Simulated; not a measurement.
# Changing one interface of HfN/MoSe2/HfN, part 3 of 3

The clean HfN/MoSe2/HfN junction against two with a changed interface. Both electrodes are HfN rock salt(111); the barrier is MoSe2 2H layers (two layers in the relaxed core). In the first transport cell, after relaxation, the nearest pair of electrode and barrier is Hf–Se at 2.72 Å, at a slant, at the lower face and Hf–Se at 2.72 Å, at a slant, at the upper one. Added layers are forced onto the same net, whatever their own spacing. All share a net of side 3.3 Å, which strains the lower electrode by +3.0 % and the barrier by +0.0 %, against typed lattice constants near PBE's. The first steps treat the bulk electrodes alone.

PBE+D3(BJ) DFT, plane waves, PAW files (the session's first sound run).

So far, transmission at the Fermi level (a spin, zone mean): step 4 (the open system: T(E), inserted clean, atomic planes in the barrier 6) 0.183; step 5 (conductance on a fine mesh, inserted clean, atomic planes in the barrier 6) 0.220; step 7 (the open system: T(E), inserted 2 monolayer of Zn at the left face, gap between …) 0.0528; step 8 (conductance, inserted 2 monolayer of Zn at the left face, gap between the …) 0.0494.

## Step 9: Relaxing the interfaces, 16 atoms, inserted 2 monolayer of Pt at the left face

This step: PBE+D3(BJ) DFT, plane waves, PAW files.

System of this step: HfN/2 monolayer of Pt/MoSe2/HfN. The cell holds 16 atoms: 4 N, 4 Hf, 2 Pt, 4 Se and 2 Mo. Cell: a = 3.300 Å, b = 3.300 Å, c = 43.800 Å, α = 90.0°, β = 90.0°, γ = 120.0°. Vacuum lies along c.

Input file input.yaml:

```yaml
crystal:
  lattice:
    - [3.3, 0.0, 0.0]
    - [-1.65, 2.8578838325, 0.0]
    - [0.0, 0.0, 43.7996334982]
  atoms:
    - { symbol: "N", position: [0.0, 0.0, 0.1826499302] }
    - { symbol: Hf, position: [0.33333333, 0.66666667, 0.2118746875] }
    - { symbol: "N", position: [0.66666667, 0.33333333, 0.2410994449] }
    - { symbol: Hf, position: [0.0, 0.0, 0.2703242022] }
    - { symbol: Pt, position: [0.33333333, 0.66666667, 0.3278824814] }
    - { symbol: Pt, position: [0.66666667, 0.33333333, 0.3725951843] }
    - { symbol: Se, position: [0.0, 0.0, 0.438805784] }
    - { symbol: Mo, position: [0.66666667, 0.33333333, 0.4769339569] }
    - { symbol: Se, position: [0.0, 0.0, 0.5150621299] }
    - { symbol: Se, position: [0.66666667, 0.33333333, 0.5872088523] }
    - { symbol: Mo, position: [0.0, 0.0, 0.6253370252] }
    - { symbol: Se, position: [0.66666667, 0.33333333, 0.6634651981] }
    - { symbol: Hf, position: [0.0, 0.0, 0.7296757978] }
    - { symbol: "N", position: [0.33333333, 0.66666667, 0.7589005551] }
    - { symbol: Hf, position: [0.66666667, 0.33333333, 0.7881253125] }
    - { symbol: "N", position: [0.0, 0.0, 0.8173500698] }
kpoints:
  mp_grid: { grid: [8, 8, 1] }
scf:
  occupations: { method: fermi_dirac, width: 0.1 }
  max_iter: 150
hamiltonian:
  xc: pbe
  dispersion: d3bj
efield:
  axis: 3
  dipole_correction: true
relax:
  f_tol: 0.04
  max_steps: 60
output:
  forces: true
```

Run with:

```console
$ dft run input.yaml --threads 4 --pin off --max-ram 10240MiB --backend cpu --events-out ev --progress --plain --runs-dir out
```

Wall time 4.6 min (4 threads of Arm Neoverse V2, shared host); peak memory 1.8 GiB.

The steps of the relaxation:

```tsv
step	energy less that of the first step (eV)	largest force component (eV/Å)
1	0.0000	6.2749
2	-3.3593	2.2708
3	-4.4496	0.9274
4	-4.9851	0.7803
5	-5.3100	0.4298
6	-5.4384	0.5081
7	-5.5911	0.3302
8	-5.7446	0.3920
9	-5.8579	0.2239
10	-5.9073	0.2509
11	-5.9633	0.1720
12	-6.0081	0.1477
13	-6.0103	0.1373
14	-6.0043	0.3771
15	-6.0161	0.0323
16	-6.0182	0.0251
```

Relaxation step 14 was tried and not accepted.

The run keeps the 6 symmetry operations that it works with, so distortions that break them were not tested.

The atoms that moved most (Å):

```tsv
atom	dx	dy	dz	length
N1	0.000	0.000	1.716	1.716
N16	0.000	0.000	-1.618	1.618
N3	0.000	0.000	1.525	1.525
N14	0.000	0.000	-1.419	1.419
Hf4	0.000	0.000	1.379	1.379
Hf13	0.000	0.000	-1.301	1.301
Hf2	0.000	0.000	1.151	1.151
Hf15	0.000	0.000	-1.061	1.061
```

Final coordinates:

```cif
data_structure
_symmetry_space_group_name_H-M 'P 1'
_symmetry_Int_Tables_number 1
_cell_length_a 3.3000
_cell_length_b 3.3000
_cell_length_c 43.7996
_cell_angle_alpha 90.000
_cell_angle_beta 90.000
_cell_angle_gamma 120.000
_cell_volume 413.08
loop_
_atom_site_label
_atom_site_type_symbol
_atom_site_fract_x
_atom_site_fract_y
_atom_site_fract_z
_atom_site_occupancy
N1 N 0.00000 0.00000 0.22183 1
Hf2 Hf 0.33333 0.66667 0.23815 1
N3 N 0.66667 0.33333 0.27592 1
Hf4 Hf 0.00000 0.00000 0.30181 1
Pt5 Pt 0.33333 0.66667 0.34578 1
Pt6 Pt 0.66667 0.33333 0.39185 1
Se7 Se 0.00000 0.00000 0.43268 1
Mo8 Mo 0.66667 0.33333 0.47160 1
Se9 Se 0.00000 0.00000 0.50945 1
Se10 Se 0.66667 0.33333 0.57696 1
Mo11 Mo 0.00000 0.00000 0.61491 1
Se12 Se 0.66667 0.33333 0.65558 1
Hf13 Hf 0.00000 0.00000 0.69997 1
N14 N 0.33333 0.66667 0.72649 1
Hf15 Hf 0.66667 0.33333 0.76391 1
N16 N 0.00000 0.00000 0.78042 1
```

The largest force component on a free atom ends at 0.025 eV/Å. The work functions of the outer faces are 5.46 and 5.75 eV.

## Step 10: T(E) of the junction, inserted 2 monolayer of Pt at the left face, gap between the electrodes 17.44 Å

This step: PBE DFT, plane waves, PAW files; ballistic transmission by layer matching between semi-infinite leads.

System of this step: HfN/2 monolayer of Pt/MoSe2/HfN. The cell holds 38 atoms: 16 Hf, 14 N, 2 Pt, 4 Se and 2 Mo. Cell: a = 3.300 Å, b = 3.300 Å, c = 66.754 Å, α = 90.0°, β = 90.0°, γ = 120.0°. Regions: left electrode, 15 atoms (8 Hf and 7 N); barrier, 8 atoms (2 Pt, 4 Se and 2 Mo); right electrode, 15 atoms (8 Hf and 7 N). Vacuum lies along c.

Input file input.yaml:

```yaml
crystal:
  lattice:
    - [3.3, 0.0, 0.0]
    - [-1.65, 2.8578838325, 0.0]
    - [0.0, 0.0, 66.7542060298]
  atoms:
    - { symbol: Hf, position: [0.33333333, 0.66666667, 0.1048623063] }
    - { symbol: "N", position: [0.66666667, 0.33333333, 0.1238868103] }
    - { symbol: Hf, position: [0.0, 0.0, 0.1429113143] }
    - { symbol: "N", position: [0.33333333, 0.66666667, 0.1619358183] }
    - { symbol: Hf, position: [0.66666667, 0.33333333, 0.1809603222] }
    - { symbol: "N", position: [0.0, 0.0, 0.1999848262] }
    - { symbol: Hf, position: [0.33333333, 0.66666667, 0.2190093302] }
    - { symbol: "N", position: [0.66666667, 0.33333333, 0.2380338342] }
    - { symbol: Hf, position: [0.0, 0.0, 0.2570583382] }
    - { symbol: "N", position: [0.33333333, 0.66666667, 0.2760828422] }
    - { symbol: Hf, position: [0.66666667, 0.33333333, 0.2951073461] }
    - { symbol: "N", position: [0.0, 0.0, 0.3141318501] }
    - { symbol: Hf, position: [0.33333333, 0.66666667, 0.3331563541] }
    - { symbol: "N", position: [0.66666667, 0.33333333, 0.3521808581] }
    - { symbol: Hf, position: [0.0, 0.0, 0.3691673174] }
    - { symbol: Pt, position: [0.33333333, 0.66666667, 0.3980224418] }
    - { symbol: Pt, position: [0.66666667, 0.33333333, 0.4282497204] }
    - { symbol: Se, position: [0.0, 0.0, 0.4550355837] }
    - { symbol: Mo, position: [0.66666667, 0.33333333, 0.4805721103] }
    - { symbol: Se, position: [0.0, 0.0, 0.5054102013] }
    - { symbol: Se, position: [0.66666667, 0.33333333, 0.549702917] }
    - { symbol: Mo, position: [0.0, 0.0, 0.5746037304] }
    - { symbol: Se, position: [0.66666667, 0.33333333, 0.6012898757] }
    - { symbol: Hf, position: [0.0, 0.0, 0.6304165169] }
    - { symbol: "N", position: [0.33333333, 0.66666667, 0.6478191419] }
    - { symbol: Hf, position: [0.66666667, 0.33333333, 0.6668436459] }
    - { symbol: "N", position: [0.0, 0.0, 0.6858681499] }
    - { symbol: Hf, position: [0.33333333, 0.66666667, 0.7048926539] }
    - { symbol: "N", position: [0.66666667, 0.33333333, 0.7239171578] }
    - { symbol: Hf, position: [0.0, 0.0, 0.7429416618] }
    - { symbol: "N", position: [0.33333333, 0.66666667, 0.7619661658] }
    - { symbol: Hf, position: [0.66666667, 0.33333333, 0.7809906698] }
    - { symbol: "N", position: [0.0, 0.0, 0.8000151738] }
    - { symbol: Hf, position: [0.33333333, 0.66666667, 0.8190396778] }
    - { symbol: "N", position: [0.66666667, 0.33333333, 0.8380641817] }
    - { symbol: Hf, position: [0.0, 0.0, 0.8570886857] }
    - { symbol: "N", position: [0.33333333, 0.66666667, 0.8761131897] }
    - { symbol: Hf, position: [0.66666667, 0.33333333, 0.8951376937] }
kpoints:
  mp_grid: { grid: [12, 12, 1] }
scf:
  occupations: { method: fermi_dirac, width: 0.1 }
  max_iter: 150
hamiltonian:
  xc: pbe
output:
  transmission:
    kmesh: [12, 12]
    e_range: [-2, 3]
    de: 0.1
    leads: [[6, 8], [30, 32]]
  dos: { projected: true, e_range: [-6, 5], de: 0.05 }
  write_potential: true
  write_density: true
  volumetric_format: npy
```

Elapsed: 7.8 min, on 4 threads; peak memory 7.5 GiB.

At the Fermi level the transmission is 0.058, as a zone mean for one spin on this coarse mesh. In the worse lead the potential repeats within 28 meV, which the program flags as too much for a lead, so G carries that doubt.

## Step 11: Conductance on a fine mesh, inserted 2 monolayer of Pt at the left face, gap between the electrodes 17.44 Å

Changes to input.yaml since step 10:

```diff
@@ -53,9 +53,5 @@
   transmission:
-    kmesh: [12, 12]
-    e_range: [-2, 3]
-    de: 0.1
+    kmesh: [30, 30]
+    e_range: [-0.26, 0.27]
+    de: 0.0375
     leads: [[6, 8], [30, 32]]
-  dos: { projected: true, e_range: [-6, 5], de: 0.05 }
-  write_potential: true
-  write_density: true
-  volumetric_format: npy
```

Run time: 8 min. Hardware: 4 threads; peak memory 6.1 GiB.

One spin. Transmission, zone mean against energy, zero at the Fermi level:

```tsv
energy (eV)	transmission, zone mean
-0.260	0.00313
-0.223	0.00416
-0.185	0.00875
-0.147	0.0185
-0.110	0.0246
-0.072	0.0306
-0.035	0.0385
0.003	0.0469
0.040	0.0622
0.077	0.0870
0.115	0.111
0.152	0.133
0.190	0.153
0.228	0.159
0.265	0.161
```

G = 4.1e13 S/m² (1/G = 0.0241 Ω µm²), 0.23 times the clean junction. The largest error estimate is 45 %, from the leads' potential steps. In the worse lead the potential repeats within 28 meV, which the program flags as too much for a lead, so G carries that doubt.

## Step 12: The runs side by side

This step: Conductance with and without an inserted layer.

No new run: the results side by side.

Ladder, by row:

```tsv
level	run	G (S/m²)	resistance beyond half of each lead's own (Ω µm²)	core seconds
clean	converged	1.83e14	0.004589	997.8
2 monolayer of Zn at the left face	converged	4.17e13	0.02311	1803
2 monolayer of Pt at the left face	converged	4.14e13	0.02326	1836
```

## Step 13: Summary of results

| Property | Result |
| --- | --- |
| conductance, clean | 1.8e14 S/m² |
| conductance, 2 monolayer of Zn at the left face | 4.2e13 S/m² |
| conductance, 2 monolayer of Pt at the left face | 4.1e13 S/m² |

**Reading.** With 2 monolayer of Zn at the left face the conductance is 0.23 times that of the clean junction. With 2 monolayer of Pt at the left face the conductance is 0.23 times that of the clean junction. The program's largest error estimate on these conductances is 60 %, from the leads' potential steps, in the run that gave 1.8e14 S/m². In 3 of these 3 runs a lead's potential steps by more than 25 meV, which the program flags as too much. No spin-orbit coupling, phonons, disorder or image charges enter; the interfaces are ordered, one cell wide and lattice-matched by strain. Semilocal gaps are too small, which can bring a band edge of the barrier nearer to the Fermi level than it is.

[Logs are printed without paths, hosts, clocks, repeated set-up lines and the standing remarks that a program may print on its own settings, such as how far it seeks lower states.]

[Hosts, paths, dates, database ids (printed as entryN), source tags and the programs' standing remarks are cut or masked in the printed files.]
